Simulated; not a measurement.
# TaN/AlN/ZrN under bias, part 2 of 4

What current flows through TaN/AlN/ZrN, and is the curve linear and symmetric? The lower electrode is TaN rock salt(111), the upper one ZrN rock salt(111); the barrier is AlN zinc blende(111) (whole bilayers). In the first transport cell, after relaxation, the nearest pair of electrode and barrier is Ta–N at 2.06 Å, along the normal, at the lower face and N–Al at 1.87 Å, along the normal, at the upper one. All share a net of side 3.125 Å, which strains the lower electrode by +0.0 %, the upper one by -3.9 % and the barrier by +0.4 %, against typed lattice constants near PBE's. The first steps treat the bulk electrodes alone.

PBE DFT, plane waves, PAW files (the session's first sound run).

So far: The starting structure; Layer spacing of the electrode, electrode TaN rock salt(111).

## 3. Layer spacing of the electrode, electrode ZrN rock salt(111)

System of this step: ZrN. It takes space group R-3m (No. 166, trigonal). Conventional cell: a = 3.125 Å, b = 3.125 Å, c = 8.186 Å, α = 90.00°, β = 90.00°, γ = 120.00°. Zr has 6 N at 2.26 Å nearest. Nearest to N lie 6 Zr at 2.26 Å. Farther neighbours and most contacts between anions are not listed.

The electrode is held to the junction's net and relaxed along the normal; its spacing is used for the ideal lead layers.

Input file input.yaml:

```yaml
crystal:
  lattice:
    - [3.125, 0.0, 0.0]
    - [-1.5625, 2.7063293868, 0.0]
    - [0.0, 0.0, 8.1863785029]
  atoms:
    - { symbol: Zr, position: [0.0, 0.0, 0.0] }
    - { symbol: "N", position: [0.3333333333, 0.6666666667, 0.1666666667] }
    - { symbol: Zr, position: [0.6666666667, 0.3333333333, 0.3333333333] }
    - { symbol: "N", position: [0.0, 0.0, 0.5] }
    - { symbol: Zr, position: [0.3333333333, 0.6666666667, 0.6666666667] }
    - { symbol: "N", position: [0.6666666667, 0.3333333333, 0.8333333333] }
kpoints:
  mp_grid: { grid: [12, 12, 4] }
scf:
  occupations: { method: fermi_dirac, width: 0.1 }
  max_iter: 150
hamiltonian:
  xc: pbe
relax:
  f_tol: 0.01
  max_steps: 40
  cell: { fix: [a, b, angles] }
```

Launch:

```
dft run input.yaml --threads 8 --pin off --max-ram 20480MiB --backend cpu --events-out ev --progress --plain --runs-dir out
```

Numbers of over 12 decimals in the logs are rounded to 6 here.

The log of the run:

```text
[...]
Crystal: 6 atoms, lattice volume = 69.234 Å³
Basis set: ecut = 420 eV, 1359 PW (Γ), exchange–correlation on 48×48×120 points (8 copies of the dense FFT grid, shifted against one another)
Bands: 32, of which v1, the nominal top of the filled ones, is band 26 counted from 1 (25 counted from 0)
Symmetry: 36 space group operations
[...]
k-points: 69 of 576
[...]
SCF iter   1: F=—  HF=-13713.652654 eV  |F-HF|=—  |Δ(HF+E_count)|=         —  Δρ=1.90e-3  dr2=2.28e-3  ethr=1.77e-3  ⟨swp⟩=4.7  Hψ=8555  notcnv=0
[...]
SCF iter   6: F=-13713.650660 eV  HF=-13713.650660 eV  |F-HF|=5.11e-10  |Δ(HF+E_count)|=   1.08e-8  Δρ=3.01e-6  dr2=3.29e-9  ethr=1.96e-10  ⟨swp⟩=4.0  Hψ=6915  notcnv=0
SCF 1 converged in 6 iterations: F = -13713.650660 eV  dr2 = 3.29e-9
[...]
relax step   1: F+E_penalty+E_count = -13713.65066016 eV  Δ(F+E_penalty+E_count) = +0.000e0 eV  max|allowed force component| = 2.174e-27 eV/Å  Δτ_max = 0.0000 Å  P = +13.758 GPa  Ω = 69.234 Å³  fix = [a, b, alpha, beta, gamma]  reactions: a +19.795, b +19.795 GPa  (6 SCF iters, dr2 threshold 1.00e-7 eV, accepted)
Crystal: 6 atoms, lattice volume = 69.670 Å³
[...]
SCF iter   4: F=-13713.650045 eV  HF=-13713.650045 eV  |F-HF|=1.22e-8  |Δ(HF+E_count)|=   7.39e-6  Δρ=2.61e-5  dr2=3.57e-7  ethr=1.18e-9  ⟨swp⟩=3.0  Hψ=9355  notcnv=0
SCF 2 converged in 4 iterations: F = -13713.650045 eV  dr2 = 3.57e-7
relax step   2: F+E_penalty+E_count = -13713.65004519 eV  Δ(F+E_penalty+E_count) = +6.150e-4 eV  max|allowed force component| = 5.401e-26 eV/Å  Δτ_max = 0.0000 Å  P = +11.847 GPa  Ω = 69.670 Å³  energy of the carried Pulay correction = -1.002e-3 eV  fix = [a, b, alpha, beta, gamma]  reactions: a +18.465, b +18.465 GPa  (4 SCF iters, dr2 threshold 6.00e-7 eV, accepted)
Crystal: 6 atoms, lattice volume = 69.473 Å³
[...]
SCF iter   4: F=-13713.651356 eV  HF=-13713.651356 eV  |F-HF|=6.66e-9  |Δ(HF+E_count)|=   1.21e-6  Δρ=1.08e-5  dr2=6.63e-8  ethr=1.18e-9  ⟨swp⟩=2.4  Hψ=8367  notcnv=0
SCF 3 converged in 4 iterations: F = -13713.651356 eV  dr2 = 6.63e-8
relax step   3: F+E_penalty+E_count = -13713.65135616 eV  Δ(F+E_penalty+E_count) = -1.311e-3 eV  max|allowed force component| = 5.820e-26 eV/Å  Δτ_max = 0.0000 Å  P = +12.703 GPa  Ω = 69.473 Å³  energy of the carried Pulay correction = -5.505e-4 eV  fix = [a, b, alpha, beta, gamma]  reactions: a +19.058, b +19.058 GPa  (4 SCF iters, dr2 threshold 6.00e-7 eV, accepted)
[...]
SCF iter   5: F=-13713.651960 eV  HF=-13713.651960 eV  |F-HF|=3.64e-12  |Δ(HF+E_count)|=  1.15e-10  Δρ=1.07e-7  dr2=1.94e-12  ethr=1.00e-12  ⟨swp⟩=3.0  Hψ=9381  notcnv=0
SCF 4 converged in 5 iterations: F = -13713.651960 eV  dr2 = 1.94e-12
relax step   4: F+E_penalty+E_count = -13713.65196001 eV  Δ(F+E_penalty+E_count) = -6.038e-4 eV  max|allowed force component| = 2.792e-28 eV/Å  Δτ_max = 0.0000 Å  P = +12.715 GPa  Ω = 69.473 Å³  fix = [a, b, alpha, beta, gamma]  reactions: a +19.065, b +19.065 GPa  stress off target by 1.39e-2 GPa on what of the cell is left free  SCF on the basis re-selected at this cell (its energy is not comparable with the rows above)  (5 SCF iters)
basis re-selected at this cell: Δ(F+E_penalty+E_count) = -6.038e-4 eV, ΔP = +0.012 GPa vs the last step (what re-selecting the basis moved, of the pressure what is left beyond the Pulay correction that the steps carried, after the strain that the cell walked since its last selection, with what the two solves' SCF thresholds leave and, on support functions, any second-order correction that the steps lacked; it is no m [...]
SCF converged after 5 iterations
Free energy (F): -13713.651960 eV
[...]
Internal energy: -13713.593190 eV  (E = F + TS)
E sigma→0 (E₀):  -13713.622575 eV
Entropy (-TS):   -0.058770 eV (-9.795 meV/atom)
Fermi energy:    18.382729 eV
[...]
--- Stress (GPa, compression-positive) ---
       19.065030       0.000000      -0.000000
       -0.000000      19.065030       0.000000
       -0.000000       0.000000       0.013922
  P = ⅓ Tr σ = 12.7147 GPa (127.147 kbar)
--- Relaxed structure (3 steps of the walk, 3 accepted, 1 SCFs on fresh bases) ---
[...]
cell:  # Å, volume = 69.4731 Å³
    - [3.125000, 0, 0]
    - [-1.562500, 2.706329, 0]
    - [0, 0, 8.214592]
  atoms:
    - { symbol: Zr, position: [0, 0, 0] }
    - { symbol: N, position: [0.333333, 0.666667, 0.166667] }
    - { symbol: Zr, position: [0.666667, 0.333333, 0.333333] }
    - { symbol: N, position: [0, 0, 0.5] }
    - { symbol: Zr, position: [0.333333, 0.666667, 0.666667] }
    - { symbol: N, position: [0.666667, 0.333333, 0.833333] }
```

Run time: 3.5 s. Hardware: 8 threads of Arm Neoverse V2, shared host; peak memory 0.53 GiB.

This run has no spin polarisation although its electron count is odd.

Step by step:

```tsv
step	energy less that of the first step (eV)	largest force component (eV/Å)	pressure (GPa)	volume (Å³)
1	0.0000	0.0000	13.76	69.23
2	0.0006	0.0000	11.85	69.67
3	-0.0007	0.0000	12.70	69.47
4*	-0.0013	0.0000	12.71	69.47
```

Relaxation steps marked * repeat the geometry before them on a plane-wave basis chosen anew for their cell, so energy and pressure can jump there.

The run keeps the 36 symmetry operations that it works with, so distortions that break them were not tested.

```tsv
conventional cell, symmetrised	before	after	change
a (Å)	3.125	3.125	-0.0 %
b (Å)	3.125	3.125	-0.0 %
c (Å)	8.186	8.215	+0.3 %
volume (Å³/atom)	11.54	11.58	+0.3 %
```

The relaxed structure:

```xyz
6
Lattice="3.1250 0.0000 0.0000 -1.5625 2.7063 0.0000 0.0000 0.0000 8.2146" Properties=species:S:1:pos:R:3 pbc="T T T"
Zr    0.0000    0.0000    0.0000
N     0.0000    1.8042    1.3691
Zr    1.5625    0.9021    2.7382
N     0.0000    0.0000    4.1073
Zr    0.0000    1.8042    5.4764
N     1.5625    0.9021    6.8455
```

Numbers from this step:

```
free energy  : -13713.6520 eV
Fermi energy : 18.38 eV
pressure     : 12.71 GPa
```

## 4. Relaxing the interfaces

System of this step: TaN/AlN/ZrN. The cell holds 14 atoms: 7 N, 2 Ta, 3 Al and 2 Zr. Cell: a = 3.125 Å, b = 3.125 Å, c = 34.049 Å, α = 90.0°, β = 90.0°, γ = 120.0°. Vacuum lies along c.

Tunnelling depends exponentially on distance, so the interfaces are relaxed first. A short slab in vacuum serves: only the barrier and the layers next to it are taken over, and later cells can add or drop layers in the barrier's middle. The dipole correction removes the field that unlike faces would set up across the vacuum.

Input file input.yaml:

```yaml
crystal:
  lattice:
    - [3.125, 0.0, 0.0]
    - [-1.5625, 2.7063293868, 0.0]
    - [0.0, 0.0, 34.0494856505]
  atoms:
    - { symbol: "N", position: [0.0, 0.0, 0.2349521541] }
    - { symbol: Ta, position: [0.33333333, 0.66666667, 0.2724288385] }
    - { symbol: "N", position: [0.66666667, 0.33333333, 0.3099055228] }
    - { symbol: Ta, position: [0.0, 0.0, 0.3473822072] }
    - { symbol: "N", position: [0.0, 0.0, 0.4196299945] }
    - { symbol: Al, position: [0.33333333, 0.66666667, 0.4382242089] }
    - { symbol: "N", position: [0.33333333, 0.66666667, 0.4940068521] }
    - { symbol: Al, position: [0.66666667, 0.33333333, 0.5126010664] }
    - { symbol: "N", position: [0.66666667, 0.33333333, 0.5683837096] }
    - { symbol: Al, position: [0.0, 0.0, 0.586977924] }
    - { symbol: "N", position: [0.0, 0.0, 0.6448348919] }
    - { symbol: Zr, position: [0.33333333, 0.66666667, 0.6849058766] }
    - { symbol: "N", position: [0.66666667, 0.33333333, 0.7249768612] }
    - { symbol: Zr, position: [0.0, 0.0, 0.7650478459] }
kpoints:
  mp_grid: { grid: [8, 8, 1] }
scf:
  occupations: { method: fermi_dirac, width: 0.1 }
  max_iter: 150
hamiltonian:
  xc: pbe
efield:
  axis: 3
  dipole_correction: true
relax:
  f_tol: 0.04
  max_steps: 60
output:
  forces: true
```

The log of the run:

```text
[...]
Crystal: 14 atoms, lattice volume = 287.966 Å³
Basis set: ecut = 420 eV, 5609 PW (Γ), exchange–correlation on 48×48×480 points (8 copies of the dense FFT grid, shifted against one another)
Bands: 61, of which v1, the nominal top of the filled ones, is band 47 counted from 1 (46 counted from 0)
Symmetry: 6 space group operations
[...]
k-points: 10 of 64 (time reversal used)
[...]
SCF iter   1: F=—  HF=-32545.790121 eV  |F-HF|=—  |Δ(HF+E_count)|=         —  Δρ=9.13e-3  dr2=5.92e0  ethr=1.77e-3  p=0.081 e·Å  D=5.09e-2 V/Å  ΔV_dip=-1.73 eV  dr2_dipole=5.07e0  V_vac-E_F(+/−)=5.39/7.12 eV  ⟨swp⟩=8.5  Hψ=3169  notcnv=0  defer=7
efield: sawtooth ramp at fractional position 0.9500 (placed from the atoms, in the widest stretch of the axis that holds none; the zero of the levels goes with the place), width 0.1000; the density the first Hamiltonian is built on has a dipole p = 0.081 e·Å; the dipole correction subtracts the counter field D = 5.09e-2 V/Å, which shifts the + side's vacuum level by -1.73 eV against the − side's; the planar-averaged density in the ramp window peaks in size at 7.4e-5 e/Å³
[...]
SCF iter   2: F=—  HF=-32545.666263 eV  |F-HF|=—  |Δ(HF+E_count)|=   1.24e-1  Δρ=7.25e-3  dr2=5.71e-1  ethr=1.77e-3  p=0.154 e·Å  D=9.67e-2 V/Å  ΔV_dip=-3.29 eV  dr2_dipole=1.92e-5  V_vac-E_F(+/−)=4.50/7.79 eV  ⟨swp⟩=2.6  Hψ=863  notcnv=0  defer=18
[...]
SCF iter   8: F=-32545.626862 eV  HF=-32545.626866 eV  |F-HF|=3.38e-6  |Δ(HF+E_count)|=   3.16e-6  Δρ=2.89e-5  dr2=5.37e-6  ethr=4.26e-8  p=0.150 e·Å  D=9.45e-2 V/Å  ΔV_dip=-3.22 eV  dr2_dipole=2.84e-8  V_vac-E_F(+/−)=4.42/7.64 eV  ⟨swp⟩=3.9  Hψ=2386  notcnv=0
WARN: efield: at this solve's end the planar-averaged density reaches 1.56e-5 e/Å³ inside the ramp window [0.9206, 0.0794] (bound 1e-5 e/Å³); the window's nearer edge stands 5.30 Å from this solve's nearest atom along the axis. Its work functions, free energy, forces, stress, dipole, levels and responses can be off, and this figure does not tell by how much. A short vacuum, a low `basis.ecutwfc` or `basis.ecutrho_ratio` and negative occupations (`scf.occupations.method`) can put density there. See the manual's quickstart, § The vacuum guard
SCF 1 converged in 8 iterations: F = -32545.626862 eV  dr2 = 5.37e-6
[...]
relax step   1: F+E_penalty+E_count = -32545.62686223 eV  Δ(F+E_penalty+E_count) = +0.000e0 eV  max|allowed force component| = 4.978e0 eV/Å  Δτ_max = 0.0000 Å  (8 SCF iters, dr2 threshold 4.00e-5 eV, accepted)
[...]
SCF iter   1: F=—  HF=-32547.630747 eV  |F-HF|=—  |Δ(HF+E_count)|=         —  Δρ=1.66e-2  dr2=2.86e0  ethr=3.10e-3  p=0.150 e·Å  D=9.45e-2 V/Å  ΔV_dip=-3.22 eV  dr2_dipole=2.58e0  V_vac-E_F(+/−)=4.21/7.43 eV  ⟨swp⟩=1.0  Hψ=2468  notcnv=0  defer=15
efield: sawtooth ramp at fractional position 0.9500 (handed on by an earlier solve), width 0.1000; the density the first Hamiltonian is built on has a dipole p = 0.150 e·Å; the dipole correction subtracts the counter field D = 9.45e-2 V/Å, which shifts the + side's vacuum level by -3.22 eV against the − side's; the planar-averaged density in the ramp window peaks in size at 1.8e-5 e/Å³
[...]
SCF iter   2: F=—  HF=-32547.614226 eV  |F-HF|=—  |Δ(HF+E_count)|=   1.65e-2  Δρ=1.79e-2  dr2=2.87e0  ethr=3.04e-3  p=0.019 e·Å  D=1.20e-2 V/Å  ΔV_dip=-0.41 eV  dr2_dipole=1.72e0  V_vac-E_F(+/−)=4.40/4.81 eV  ⟨swp⟩=3.4  Hψ=1145  notcnv=0  defer=15
[...]
SCF iter   9: F=-32547.291532 eV  HF=-32547.291533 eV  |F-HF|=6.16e-7  |Δ(HF+E_count)|=   4.18e-6  Δρ=1.78e-5  dr2=2.15e-6  ethr=2.09e-8  p=0.070 e·Å  D=4.39e-2 V/Å  ΔV_dip=-1.50 eV  dr2_dipole=6.75e-8  V_vac-E_F(+/−)=4.40/5.89 eV  ⟨swp⟩=4.2  Hψ=1857  notcnv=0
[...]
SCF 2 converged in 9 iterations: F = -32547.291532 eV  dr2 = 2.15e-6
relax step   2: F+E_penalty+E_count = -32547.29153202 eV  Δ(F+E_penalty+E_count) = -1.665e0 eV  max|allowed force component| = 1.392e0 eV/Å  Δτ_max = 0.1944 Å  (9 SCF iters, dr2 threshold 1.00e-4 eV, accepted)
[...]
SCF iter   8: F=-32547.649179 eV  HF=-32547.649183 eV  |F-HF|=4.10e-6  |Δ(HF+E_count)|=   1.82e-6  Δρ=2.73e-5  dr2=5.46e-6  ethr=1.06e-7  p=0.050 e·Å  D=3.14e-2 V/Å  ΔV_dip=-1.07 eV  dr2_dipole=1.52e-6  V_vac-E_F(+/−)=4.46/5.52 eV  ⟨swp⟩=3.2  Hψ=2288  notcnv=0
SCF 3 converged in 8 iterations: F = -32547.649179 eV  dr2 = 5.46e-6
relax step   3: F+E_penalty+E_count = -32547.64917878 eV  Δ(F+E_penalty+E_count) = -3.576e-1 eV  max|allowed force component| = 6.653e-1 eV/Å  Δτ_max = 0.1946 Å  (8 SCF iters, dr2 threshold 1.00e-4 eV, accepted)
[...]
relax step   4: F+E_penalty+E_count = -32547.79326298 eV  Δ(F+E_penalty+E_count) = -1.441e-1 eV  max|allowed force component| = 2.365e-1 eV/Å  Δτ_max = 0.1947 Å  (8 SCF iters, dr2 threshold 3.46e-5 eV, accepted)
[...]
relax step   5: F+E_penalty+E_count = -32547.79109387 eV  Δ(F+E_penalty+E_count) = +2.169e-3 eV  max|allowed force component| = 5.158e-1 eV/Å  Δτ_max = 0.0560 Å  (7 SCF iters, dr2 threshold 7.06e-6 eV, rejected (line search))
[...]
relax step   6: F+E_penalty+E_count = -32547.80400080 eV  Δ(F+E_penalty+E_count) = -1.074e-2 eV  max|allowed force component| = 8.207e-2 eV/Å  Δτ_max = 0.0279 Å  (9 SCF iters, accepted)
SCF iter   1: F=—  HF=-32547.808607 eV  |F-HF|=—  |Δ(HF+E_count)|=         —  Δρ=1.91e-3  dr2=1.35e-1  ethr=3.81e-4  p=0.055 e·Å  D=3.48e-2 V/Å  ΔV_dip=-1.19 eV  dr2_dipole=1.01e-1  V_vac-E_F(+/−)=4.45/5.63 eV  ⟨swp⟩=3.5  Hψ=1196  notcnv=0  defer=18
[...]
SCF iter   9: F=-32547.805637 eV  HF=-32547.805637 eV  |F-HF|=1.30e-8  |Δ(HF+E_count)|=   6.65e-8  Δρ=1.88e-6  dr2=1.65e-8  ethr=1.06e-10  p=0.056 e·Å  D=3.52e-2 V/Å  ΔV_dip=-1.20 eV  dr2_dipole=8.50e-11  V_vac-E_F(+/−)=4.45/5.65 eV  ⟨swp⟩=5.0  Hψ=2102  notcnv=0
SCF 7 converged in 9 iterations: F = -32547.805637 eV  dr2 = 1.65e-8
relax step   7: F+E_penalty+E_count = -32547.80563694 eV  Δ(F+E_penalty+E_count) = -1.636e-3 eV  max|allowed force component| = 1.407e-2 eV/Å  Δτ_max = 0.0197 Å  (9 SCF iters, accepted)
SCF converged after 9 iterations
Free energy (F): -32547.805637 eV
[...]
Internal energy: -32547.640878 eV  (E = F + TS)
E sigma→0 (E₀):  -32547.723258 eV
Entropy (-TS):   -0.164759 eV (-11.768 meV/atom)
Fermi energy:    5.514462 eV
Dipole field:    D = 0.035159 V/Å  (p = 0.055952 e·Å, saw-weighted, corrected)
Work function:   Φ+ = 4.4484 eV   Φ− = 5.6457 eV
Levels:          The Fermi level and band energies are counted from a zero that moves with the ramp; work functions are not
[...]
--- Forces (eV/Å), atoms counted from 1 ---
  atom   1  N      0.00000000    -0.00000000     0.00107103
  atom   2  Ta     0.00000000    -0.00000000     0.00177735
  atom   3  N     -0.00000000     0.00000000     0.00129865
  atom   4  Ta     0.00000000    -0.00000000     0.00900415
  atom   5  N     -0.00000000     0.00000000    -0.01407415
  atom   6  Al     0.00000000    -0.00000000    -0.00617768
  atom   7  N     -0.00000000     0.00000000     0.00490883
  atom   8  Al     0.00000000    -0.00000000     0.00324896
  atom   9  N     -0.00000000     0.00000000    -0.01072654
  atom  10  Al     0.00000000    -0.00000000     0.01390034
  atom  11  N      0.00000000    -0.00000000    -0.00737042
  atom  12  Zr     0.00000000    -0.00000000     0.00776333
  atom  13  N     -0.00000000     0.00000000    -0.00157338
  atom  14  Zr     0.00000000    -0.00000000    -0.00311883
  max |Σ_I F_I| component: 6.84e-5 eV/Å
--- Relaxed structure (7 steps of the walk, 6 accepted, 0 SCFs on fresh bases) ---
  F+E_penalty+E_count = -32547.80563694 eV   max|allowed force component| = 1.407e-2 eV/Å
  atoms:
    - { symbol: N, position: [7.1749051759168e-18, 0, 0.252746] }
    - { symbol: Ta, position: [0.333333, 0.666667, 0.279477] }
    - { symbol: N, position: [0.666667, 0.333333, 0.318498] }
    - { symbol: Ta, position: [4.4432617750378295e-18, 0, 0.358401] }
    - { symbol: N, position: [-3.0972918452399535e-19, 0, 0.418862] }
    - { symbol: Al, position: [0.333333, 0.666667, 0.436452] }
    - { symbol: N, position: [0.333333, 0.666667, 0.492133] }
    - { symbol: Al, position: [0.666667, 0.333333, 0.511139] }
    - { symbol: N, position: [0.666667, 0.333333, 0.566741] }
    - { symbol: Al, position: [-5.431132329430191e-19, 0, 0.585631] }
    - { symbol: N, position: [-1.6804085282367854e-18, 0, 0.640667] }
    - { symbol: Zr, position: [0.333333, 0.666667, 0.674148] }
    - { symbol: N, position: [0.666667, 0.333333, 0.714963] }
    - { symbol: Zr, position: [-4.293340517934742e-18, 0, 0.754400] }
```

Run time: 14 s. Hardware: 8 threads; peak memory 1 GiB; 1.7 min of CPU time.

The steps of the relaxation:

```tsv
step	energy less that of the first step (eV)	largest force component (eV/Å)
1	0.0000	4.9778
2	-1.6647	1.3919
3	-2.0223	0.6653
4	-2.1664	0.2365
5	-2.1642	0.5158
6	-2.1771	0.0821
7	-2.1788	0.0141
```

Relaxation step 5 was tried and not accepted.

The run keeps the 6 symmetry operations that it works with, so distortions that break them were not tested.

The atoms that moved most (Å):

```tsv
atom	dx	dy	dz	length
N1	0.000	0.000	0.606	0.606
Ta4	0.000	0.000	0.375	0.375
Zr12	0.000	0.000	-0.366	0.366
Zr14	0.000	0.000	-0.363	0.363
N13	0.000	0.000	-0.341	0.341
N3	0.000	0.000	0.293	0.293
Ta2	0.000	0.000	0.240	0.240
N11	0.000	0.000	-0.142	0.142
```

Numbers from this step:

* free energy: -32547.8056 eV
* Fermi energy: 5.514 eV

The largest force component on a free atom ends at 0.014 eV/Å. At one or more of this run's solves the program warned of density in the dipole ramp over its bound, where dipole, forces and levels can be off.

(Part 2 of 4 ends here.)

[Logs are printed without paths, hosts, clocks, repeated set-up lines and the standing remarks that a program may print on its own settings, such as how far it seeks lower states.]

[Hosts, paths, dates, database ids (printed as entryN), source tags and the programs' standing remarks are cut or masked in the printed files.]
